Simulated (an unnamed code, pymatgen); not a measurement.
## Indexing a powder pattern

A single-phase powder gives the lines below with neutrons of λ = 1.594 Å. It contains Ru and Be. Its calculated density is 8.40 g/cm³.

Simulated with pymatgen: kinematic powder neutron diffraction, constant wavelength, bound coherent scattering lengths of natural elements, Lorentz factor 1/(sin² θ cos θ), nuclear scattering alone; isotropic B of 0.82 Å² (Ru) and 1.67 Å² (Be). Listed are lines of intensity 0.1 or more between 5° and 150°.

```csv
2θ (°),d (Å),I
16.231,5.6456,6.4
32.800,2.8228,0.1
37.313,2.4915,2.1
47.487,1.9794,100.0
47.903,1.9632,56.4
50.113,1.8819,3.5
50.910,1.8543,2.0
61.545,1.5578,8.7
68.760,1.4114,7.7
70.075,1.3882,26.8
71.840,1.3585,7.7
72.487,1.3481,0.7
82.176,1.2127,1.7
88.128,1.1460,19.9
89.052,1.1366,61.4
89.797,1.1291,2.2
91.028,1.1172,5.5
99.280,1.0459,11.5
100.530,1.0364,6.1
107.274,0.9897,15.4
108.568,0.9816,13.6
109.030,0.9788,6.5
110.995,0.9671,0.2
121.540,0.9133,0.8
126.849,0.8912,5.5
129.991,0.8794,22.6
130.394,0.8780,25.9
130.971,0.8760,5.9
132.622,0.8703,5.0
133.464,0.8676,0.2
145.132,0.8354,24.8
147.347,0.8305,2.6
```

**Task.** Index the lines, give the cell and say what the absences tell of the space group.

A cell with tetragonal axes accounts for every line: 1/d² = (h² + k²)/a² + l²/c². Least squares over the listed lines gives 1/a² = 0.129724 and 1/c² = 0.031374 Å⁻².

| 2θ (°) | 1/d² obs | hkl | 1/d² calc |
| --- | --- | --- | --- |
| 16.231 | 0.03137 | 001 | 0.03137 |
| 32.800 | 0.12550 | 002 | 0.12550 |
| 37.313 | 0.16110 | 101 | 0.16110 |
| 47.487 | 0.25523 | 102 | 0.25522 |
| 47.903 | 0.25945 | 110 | 0.25945 |
| 50.113 | 0.28237 | 003 | 0.28237 |
| 50.910 | 0.29082 | 111 | 0.29082 |
| 61.545 | 0.41209 | 103 | 0.41209 |
| 68.760 | 0.50198 | 004 | 0.50199 |
| 70.075 | 0.51889 | 200 | 0.51890 |
| 71.840 | 0.54181 | 113 | 0.54182 |
| 72.487 | 0.55027 | 201 | 0.55027 |
| 82.176 | 0.67999 | 211 | 0.67999 |
| 88.128 | 0.76143 | 114 | 0.76143 |

(The table shows the first 14 lines; the rest index alike.) Cell: a = 2.7764 Å, c = 5.6457 Å; volume 43.5 Å³.

In the true structure no condition holds for general hkl: the lattice is primitive. Further conditions: hk0: h+k=2n (conditions on zones mark glide planes, those on rows screw axes). Absences alone leave P4/n and P4/nmm; intensities must choose among them.

The cell's mass is ρV/1.6605 = 220 u, which 2 × BeRu (110.08 u each) matches.

Structure used (BeRu, P4/nmm (no. 129, origin choice 1)):

```
site  atom    x  y       z
  2c    Ru  1/2  0  0.1516
  2c    Be  1/2  0  0.5936
```

The structure is made up (other elements in a known structure type) and was relaxed with DFT (PBE) in that symmetry; it need not be stable.

Measured cost of the runs behind these results (BeRu), all on 4 threads of Arm Neoverse V2, shared host:

| program | run | level | atoms | k-mesh | cutoff | wall time |
| --- | --- | --- | --- | --- | --- | --- |
| pymatgen | neutron powder pattern | – | – | – | – | 1.1 s |
| unnamed code | cell relaxation | PBE | 4 | 11×11×4 | 420 eV | 9.3 s |

[Logs are printed without paths, hosts, clocks, repeated set-up lines and the standing remarks that a program may print on its own settings, such as how far it seeks lower states.]

[A formula made up here can match a known compound.]
